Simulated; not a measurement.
**NaCl (001) on Cr(100): work function and capacitance**

Wanted: Δφ, ε and EOT of NaCl (001) on Cr(100).

Calculated with an electronic-structure code; plane-wave DFT, PBE-D3(BJ), built-in PAW.

### Step 1. The starting structure

The cell holds 10 atoms: 10 Cr. Its edges and angles: a = 3.988 Å, b = 3.988 Å, c = 23.858 Å, α = 90.0°, β = 90.0°, γ = 90.0°. Vacuum lies along c.

### Step 2. The bare metal

The metal alone, strained to the film's lattice, gives the work function from which the change is counted. The dipole correction removes the false field that a one-sided slab makes across the periodic vacuum, so each face gets a flat vacuum level of its own.

input.yaml

```yaml
crystal:
  lattice:
    - [3.98808225, 0.0, 0.0]
    - [0.0, 3.98808225, 0.0]
    - [0.0, 0.0, 23.857835702]
  atoms:
    - { symbol: Cr, position: [0.0, 0.0, 0.3772345536] }
    - { symbol: Cr, position: [0.5, 0.5, 0.3772345536] }
    - { symbol: Cr, position: [0.0, 0.5, 0.4386172768] }
    - { symbol: Cr, position: [0.5, 0.0, 0.4386172768] }
    - { symbol: Cr, position: [0.0, 0.0, 0.5] }
    - { symbol: Cr, position: [0.5, 0.5, 0.5] }
    - { symbol: Cr, position: [0.0, 0.5, 0.5613827232] }
    - { symbol: Cr, position: [0.5, 0.0, 0.5613827232] }
    - { symbol: Cr, position: [0.0, 0.0, 0.6227654464] }
    - { symbol: Cr, position: [0.5, 0.5, 0.6227654464] }
kpoints:
  mp_grid: { grid: [8, 8, 1] }
hamiltonian:
  xc: pbe
  dispersion: d3bj
scf:
  occupations: { method: fermi_dirac, width: 0.1 }
  convergence: { dr2_threshold: 1.0e-09 }
efield:
  axis: 3
  dipole_correction: true
  ramp_position: 0.97
  ramp_width: 0.06
relax:
  f_tol: 0.01
  max_steps: 90
  constraints: [{ sites: [0, 1, 2, 3] }]
output:
  write_potential: true
  write_density: true
  volumetric_format: npy
```

Launch:

```
$ dft run input.yaml --threads 4 --pin off --max-ram 12288MiB --backend cpu --events-out ev --progress --plain --runs-dir out
```

Then come: film on the metal, relaxed, 12 atoms, units 1; single point, 12 atoms, units 1, field 0.1 V/Å; atoms held, 12 atoms, units 1, field -0.1 V/Å; response with the atoms held; film on the metal, relaxed, 14 atoms, units 2; atoms held, 14 atoms, units 2, field 0.1 V/Å; atoms held, 14 atoms, units 2, field -0.1 V/Å; film on the metal, relaxed, 16 atoms, units 3; single point, 16 atoms, units 3, field 0.1 V/Å; atoms held, 16 atoms, units 3, field -0.1 V/Å; film on the metal, relaxed, 20 atoms, units 5; atoms held, 20 atoms, units 5, field 0.1 V/Å; single point, 20 atoms, units 5, field -0.1 V/Å; work function against thickness; the same run with other settings; varying the input: scf.convergence.dr2_threshold = 1e-06.

**Question.** What will these runs give for the work function with 5 units?

The thickest film changes the work function by -1.72 eV, to 2.35 eV; no ε of the film was obtained. The change is set by the first layers and then levels off. A fall is what compression of the metal's electron tail, or electrons passing from film to metal, would give.

| Item | Value |
| --- | --- |
| work function of the strained metal | 4.07 eV |
| work function with 1 unit | 2.24 eV |
| work function with 2 units | 2.42 eV |
| work function with 3 units | 2.34 eV |
| work function with 5 units | 2.35 eV |
| vacuum-equivalent thickness, 1 units, atoms held | -1.14 Å |

In some field runs the program warns of electrons in the vacuum, so the response of those films is left out. Film thickness counts from the metal's top layer to the film's top atom, and the fit includes the thinnest film, which has no interior. The metal is strained by -2.1 % against its tabulated lattice to fit the film, and one registry was run. The main runs have no spin polarisation; a magnetic state could lie lower and would change these results.

Wall times in the study that this comes from, which may hold more runs than are used here (PBE-D3(BJ), k-mesh 8×8×1, cutoff 420 eV), all on 4 threads of Arm Neoverse V1, shared host:

| run | formula | atoms | runs | wall time |
| --- | --- | --- | --- | --- |
| relaxation of atoms | Cr | 10 | 1 | 93 s |
| relaxation of atoms | NaCr10Cl | 12 | 1 | 2.9 min |
| SCF | NaCr10Cl | 12 | 2 | 48 to 50 s each |
| relaxation of atoms and DOS | NaCr5Cl | 14 | 1 | 4.6 min |
| SCF | NaCr5Cl | 14 | 2 | 60 to 75 s each |
| relaxation of atoms | Na3Cr10Cl3 | 16 | 1 | 7.6 min |
| SCF | Na3Cr10Cl3 | 16 | 2 | 77 s to 1.7 min each |
| relaxation of atoms | NaCr2Cl | 20 | 1 | 11 min |
| SCF | NaCr2Cl | 20 | 2 | 1.8 to 2.1 min each |
| SCF (altered settings) | NaCr10Cl | 12 | 2 | 44 to 49 s each |

[Logs are printed without paths, hosts, clocks, repeated set-up lines and the standing remarks that a program may print on its own settings, such as how far it seeks lower states.]

[Hosts, paths, dates, database ids (printed as entryN), source tags and the programs' standing remarks are cut or masked in the printed files.]

[Maps of the electrostatic potential energy from the program leave out the sawtooth potential of an applied field or a dipole correction, so their vacuum need not be flat; planar profiles and work functions include it.]
